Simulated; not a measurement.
# How the conductance of NiSi2/Si/NiSi2 changes with thickness, part 2 of 6

Aim: the conductance of NiSi2/Si/NiSi2 junctions as the barrier thickens. Both electrodes are NiSi2 fluorite(111) turned by 180 degrees (type B); the barrier is Si diamond(111) (whole bilayers). In the first transport cell, after relaxation, the nearest pair of electrode and barrier is Si–Si at 2.37 Å, along the normal, at the lower face and Si–Si at 2.37 Å, along the normal, at the upper one. All share a net of side 3.84 Å, which strains the lower electrode by +0.0 % and the barrier by -0.7 %, against typed lattice constants near PBE's. The first steps treat the bulk electrodes alone.

PBE DFT, plane waves, PAW files (the session's first sound run).

So far: The starting structure; The strained electrode.

### Step 3. Relaxation

System of this step: NiSi2/Si/NiSi2. The cell holds 14 atoms: 12 Si and 2 Ni. Cell: a = 3.840 Å, b = 3.840 Å, c = 33.951 Å, α = 90.0°, β = 90.0°, γ = 120.0°. Vacuum lies along c.

Tunnelling depends exponentially on distance, so the interfaces are relaxed first. A short slab in vacuum serves: only the barrier and the layers next to it are taken over, and later cells can add or drop layers in the barrier's middle. The dipole correction removes the field that unlike faces would set up across the vacuum.

The input, input.yaml:

```yaml
crystal:
  lattice:
    - [3.84, 0.0, 0.0]
    - [-1.92, 3.3255375505, 0.0]
    - [0.0, 0.0, 33.9511390739]
  atoms:
    - { symbol: Si, position: [0.66666667, 0.33333333, 0.2356327422] }
    - { symbol: Si, position: [0.0, 0.0, 0.2817987562] }
    - { symbol: Ni, position: [0.66666667, 0.33333333, 0.3048817632] }
    - { symbol: Si, position: [0.33333333, 0.66666667, 0.3279647702] }
    - { symbol: Si, position: [0.33333333, 0.66666667, 0.3948255608] }
    - { symbol: Si, position: [0.66666667, 0.33333333, 0.4181976584] }
    - { symbol: Si, position: [0.66666667, 0.33333333, 0.4883139512] }
    - { symbol: Si, position: [0.0, 0.0, 0.5116860488] }
    - { symbol: Si, position: [0.0, 0.0, 0.5818023416] }
    - { symbol: Si, position: [0.33333333, 0.66666667, 0.6051744392] }
    - { symbol: Si, position: [0.33333333, 0.66666667, 0.6720352298] }
    - { symbol: Ni, position: [0.0, 0.0, 0.6951182368] }
    - { symbol: Si, position: [0.66666667, 0.33333333, 0.7182012438] }
    - { symbol: Si, position: [0.0, 0.0, 0.7643672578] }
kpoints:
  mp_grid: { grid: [8, 8, 1] }
scf:
  occupations: { method: fermi_dirac, width: 0.1 }
  max_iter: 150
hamiltonian:
  xc: pbe
efield:
  axis: 3
  dipole_correction: true
relax:
  f_tol: 0.04
  max_steps: 60
output:
  forces: true
```

Launch:

```
$ dft run input.yaml --threads 8 --pin off --max-ram 24576MiB --backend cpu --events-out ev --progress --plain --runs-dir out
```

Numbers of over 12 decimals in the logs are rounded to 6 here.

Log:

```text
[...]
Crystal: 14 atoms, lattice volume = 433.558 Å³
Basis set: ecut = 420 eV, 8453 PW (Γ), exchange–correlation on 54×54×480 points (8 copies of the dense FFT grid, shifted against one another)
Bands: 56, of which v1, the nominal top of the filled ones, is band 42 counted from 1 (41 counted from 0)
Symmetry: 6 space group operations
k-points: 10 of 64 (time reversal used)
[...]
SCF iter   1: F=—  HF=-19307.468184 eV  |F-HF|=—  |Δ(HF+E_count)|=         —  Δρ=3.15e-3  dr2=6.95e-1  ethr=1.77e-3  p=-0.000 e·Å  D=-3.95e-14 V/Å  ΔV_dip=0.00 eV  dr2_dipole=1.29e-6  V_vac-E_F(+/−)=4.90/4.90 eV  ⟨swp⟩=9.1  Hψ=3117  notcnv=0  defer=6
efield: sawtooth ramp at fractional position 0.9500 (placed from the atoms, in the widest stretch of the axis that holds none; the zero of the levels goes with the place), width 0.1000; the density the first Hamiltonian is built on has a dipole p = -0.000 e·Å; the dipole correction subtracts the counter field D = -3.95e-14 V/Å, which shifts the + side's vacuum level by +0.00 eV against the − side's; the planar-averaged density in the ramp window peaks in size at 2.1e-5 e/Å³
[...]
SCF iter   2: F=—  HF=-19307.428932 eV  |F-HF|=—  |Δ(HF+E_count)|=   3.93e-2  Δρ=3.61e-3  dr2=5.05e-2  ethr=8.28e-4  p=-0.000 e·Å  D=-1.73e-5 V/Å  ΔV_dip=0.00 eV  dr2_dipole=3.97e-7  V_vac-E_F(+/−)=5.24/5.24 eV  ⟨swp⟩=3.4  Hψ=880  notcnv=0  defer=15
[...]
SCF iter   7: F=-19307.423228 eV  HF=-19307.423248 eV  |F-HF|=1.93e-5  |Δ(HF+E_count)|=   9.30e-6  Δρ=7.53e-5  dr2=1.84e-5  ethr=4.76e-8  p=-0.000 e·Å  D=-5.24e-7 V/Å  ΔV_dip=0.00 eV  dr2_dipole=2.33e-10  V_vac-E_F(+/−)=5.28/5.28 eV  ⟨swp⟩=5.2  Hψ=2141  notcnv=0
SCF 1 converged in 7 iterations: F = -19307.423228 eV  dr2 = 1.84e-5
[...]
relax step   1: F+E_penalty+E_count = -19307.42322843 eV  Δ(F+E_penalty+E_count) = +0.000e0 eV  max|allowed force component| = 8.392e-1 eV/Å  Δτ_max = 0.0000 Å  (7 SCF iters, dr2 threshold 4.00e-5 eV, accepted)
[...]
SCF iter   1: F=—  HF=-19307.599288 eV  |F-HF|=—  |Δ(HF+E_count)|=         —  Δρ=8.14e-3  dr2=5.35e-1  ethr=6.27e-4  p=-0.000 e·Å  D=-5.24e-7 V/Å  ΔV_dip=0.00 eV  dr2_dipole=4.55e-10  V_vac-E_F(+/−)=5.27/5.27 eV  ⟨swp⟩=1.1  Hψ=2396  notcnv=0  defer=16
efield: sawtooth ramp at fractional position 0.9500 (handed on by an earlier solve), width 0.1000; the density the first Hamiltonian is built on has a dipole p = -0.000 e·Å; the dipole correction subtracts the counter field D = -5.24e-7 V/Å, which shifts the + side's vacuum level by +0.00 eV against the − side's; the planar-averaged density in the ramp window peaks in size at 8.8e-6 e/Å³
[...]
SCF iter   2: F=—  HF=-19307.580565 eV  |F-HF|=—  |Δ(HF+E_count)|=   1.87e-2  Δρ=5.95e-3  dr2=1.40e-1  ethr=6.27e-4  p=-0.000 e·Å  D=-1.11e-6 V/Å  ΔV_dip=0.00 eV  dr2_dipole=4.94e-13  V_vac-E_F(+/−)=5.23/5.23 eV  ⟨swp⟩=2.6  Hψ=972  notcnv=0  defer=16
[...]
SCF iter   7: F=-19307.554015 eV  HF=-19307.554016 eV  |F-HF|=1.21e-6  |Δ(HF+E_count)|=   5.92e-6  Δρ=1.52e-5  dr2=2.77e-6  ethr=5.24e-8  p=0.000 e·Å  D=4.02e-8 V/Å  ΔV_dip=-0.00 eV  dr2_dipole=2.19e-9  V_vac-E_F(+/−)=5.33/5.33 eV  ⟨swp⟩=5.0  Hψ=2089  notcnv=0
SCF 2 converged in 7 iterations: F = -19307.554015 eV  dr2 = 2.77e-6
relax step   2: F+E_penalty+E_count = -19307.55401484 eV  Δ(F+E_penalty+E_count) = -1.308e-1 eV  max|allowed force component| = 3.570e-1 eV/Å  Δτ_max = 0.1295 Å  (7 SCF iters, dr2 threshold 4.40e-5 eV, accepted)
SCF iter   1: F=—  HF=-19307.603789 eV  |F-HF|=—  |Δ(HF+E_count)|=         —  Δρ=4.78e-3  dr2=2.49e-1  ethr=1.70e-3  p=0.000 e·Å  D=4.04e-8 V/Å  ΔV_dip=-0.00 eV  dr2_dipole=1.27e-9  V_vac-E_F(+/−)=5.33/5.33 eV  ⟨swp⟩=4.0  Hψ=1550  notcnv=0  defer=8
[...]
SCF iter   7: F=-19307.582562 eV  HF=-19307.582563 eV  |F-HF|=1.20e-6  |Δ(HF+E_count)|=   3.68e-6  Δρ=1.69e-5  dr2=1.84e-6  ethr=9.48e-9  p=-0.000 e·Å  D=-3.10e-7 V/Å  ΔV_dip=0.00 eV  dr2_dipole=1.43e-9  V_vac-E_F(+/−)=5.39/5.39 eV  ⟨swp⟩=5.3  Hψ=2156  notcnv=0
SCF 3 converged in 7 iterations: F = -19307.582562 eV  dr2 = 1.84e-6
relax step   3: F+E_penalty+E_count = -19307.58256204 eV  Δ(F+E_penalty+E_count) = -2.855e-2 eV  max|allowed force component| = 3.494e-2 eV/Å  Δτ_max = 0.0782 Å  (7 SCF iters, dr2 threshold 7.97e-6 eV, accepted)
[...]
SCF iter   4: F=-19307.582563 eV  HF=-19307.582563 eV  |F-HF|=7.91e-9  |Δ(HF+E_count)|=   7.02e-9  Δρ=1.46e-6  dr2=2.53e-8  ethr=1.19e-10  p=-0.000 e·Å  D=-2.85e-7 V/Å  ΔV_dip=0.00 eV  dr2_dipole=9.24e-12  V_vac-E_F(+/−)=5.39/5.39 eV  ⟨swp⟩=4.0  Hψ=2387  notcnv=0
SCF 4 converged in 4 iterations: F = -19307.582563 eV  dr2 = 2.53e-8
[...]
relax step   4: F+E_penalty+E_count = -19307.58256342 eV  Δ(F+E_penalty+E_count) = -1.377e-6 eV  max|allowed force component| = 3.487e-2 eV/Å  Δτ_max = 0.0000 Å  (4 SCF iters, accepted)
SCF converged after 4 iterations
Free energy (F): -19307.582563 eV
[...]
Internal energy: -19307.400639 eV  (E = F + TS)
E sigma→0 (E₀):  -19307.491601 eV
Entropy (-TS):   -0.181924 eV (-12.995 meV/atom)
Fermi energy:    2.156779 eV
Dipole field:    D = -0.000003 V/Å  (p = -0.000007 e·Å, saw-weighted, corrected)
Work function:   Φ+ = 5.3872 eV   Φ− = 5.3871 eV
Levels:          The Fermi level and band energies are counted from a zero that moves with the ramp; work functions are not
[...]
--- Forces (eV/Å), atoms counted from 1 ---
  atom   1  Si     0.00000000     0.00000000     0.00874207
  atom   2  Si     0.00000000    -0.00000000     0.02063033
  atom   3  Ni     0.00000000     0.00000000    -0.03303107
  atom   4  Si     0.00000000     0.00000000    -0.00109488
  atom   5  Si     0.00000000    -0.00000000    -0.00891012
  atom   6  Si     0.00000000     0.00000000     0.00393671
  atom   7  Si     0.00000000    -0.00000000     0.03486139
  atom   8  Si     0.00000000     0.00000000    -0.03486868
  atom   9  Si     0.00000000    -0.00000000    -0.00390856
  atom  10  Si     0.00000000     0.00000000     0.00892211
  atom  11  Si     0.00000000    -0.00000000     0.00109084
  atom  12  Ni     0.00000000     0.00000000     0.03295825
  atom  13  Si    -0.00000000     0.00000000    -0.02062290
  atom  14  Si     0.00000000     0.00000000    -0.00870791
  max |Σ_I F_I| component: 2.41e-6 eV/Å
--- Relaxed structure (4 steps of the walk, 4 accepted, 0 SCFs on fresh bases) ---
  F+E_penalty+E_count = -19307.58256342 eV   max|allowed force component| = 3.487e-2 eV/Å
  atoms:
    - { symbol: Si, position: [0.666667, 0.333333, 0.230897] }
    - { symbol: Si, position: [1.7910719624022696e-17, -6.608470383688812e-17, 0.276445] }
    - { symbol: Ni, position: [0.666667, 0.333333, 0.298765] }
    - { symbol: Si, position: [0.333333, 0.666667, 0.325007] }
    - { symbol: Si, position: [0.333333, 0.666667, 0.394865] }
    - { symbol: Si, position: [0.666667, 0.333333, 0.418314] }
    - { symbol: Si, position: [0.666667, 0.333333, 0.488122] }
    - { symbol: Si, position: [2.4196375768437336e-17, -6.608470383688812e-17, 0.511878] }
    - { symbol: Si, position: [2.3846732046609706e-17, -6.608470383688812e-17, 0.581685] }
    - { symbol: Si, position: [0.333333, 0.666667, 0.605135] }
    - { symbol: Si, position: [0.333333, 0.666667, 0.674993] }
    - { symbol: Ni, position: [3.0913199632075455e-17, -6.608470383688812e-17, 0.701236] }
    - { symbol: Si, position: [0.666667, 0.333333, 0.723555] }
    - { symbol: Si, position: [2.9347376502538956e-17, -6.608470383688812e-17, 0.769103] }
```

It took 9.3 s on 8 threads of Arm Neoverse V2, shared host; peak memory 1.2 GiB; 69 s of CPU time.

The steps of the relaxation:

```tsv
step	energy less that of the first step (eV)	largest force component (eV/Å)
1	0.0000	0.8392
2	-0.1308	0.3570
3	-0.1593	0.0349
4	-0.1593	0.0349
```

The run keeps the 6 symmetry operations that it works with, so distortions that break them were not tested.

The atoms that moved most (Å):

```tsv
atom	dx	dy	dz	length
Ni12	0.000	0.000	0.208	0.208
Ni3	0.000	0.000	-0.208	0.208
Si13	0.000	0.000	0.182	0.182
Si2	0.000	0.000	-0.182	0.182
Si14	0.000	0.000	0.161	0.161
Si1	0.000	0.000	-0.161	0.161
Si11	0.000	0.000	0.100	0.100
Si4	0.000	0.000	-0.100	0.100
```

This step gave:

* free energy: -19307.5826 eV
* Fermi energy: 2.157 eV
* work function, upper face: 5.387 eV
* work function, lower face: 5.387 eV
* dipole moment: -7.34e-6 e·Å
* dipole field: -3.06e-6 V/Å

The largest force component on a free atom ends at 0.035 eV/Å. The work functions of the outer faces are 5.39 and 5.39 eV.

(Part 2 of 6 ends here.)

[Logs are printed without paths, hosts, clocks, repeated set-up lines and the standing remarks that a program may print on its own settings, such as how far it seeks lower states.]

[Hosts, paths, dates, database ids (printed as entryN), source tags and the programs' standing remarks are cut or masked in the printed files.]
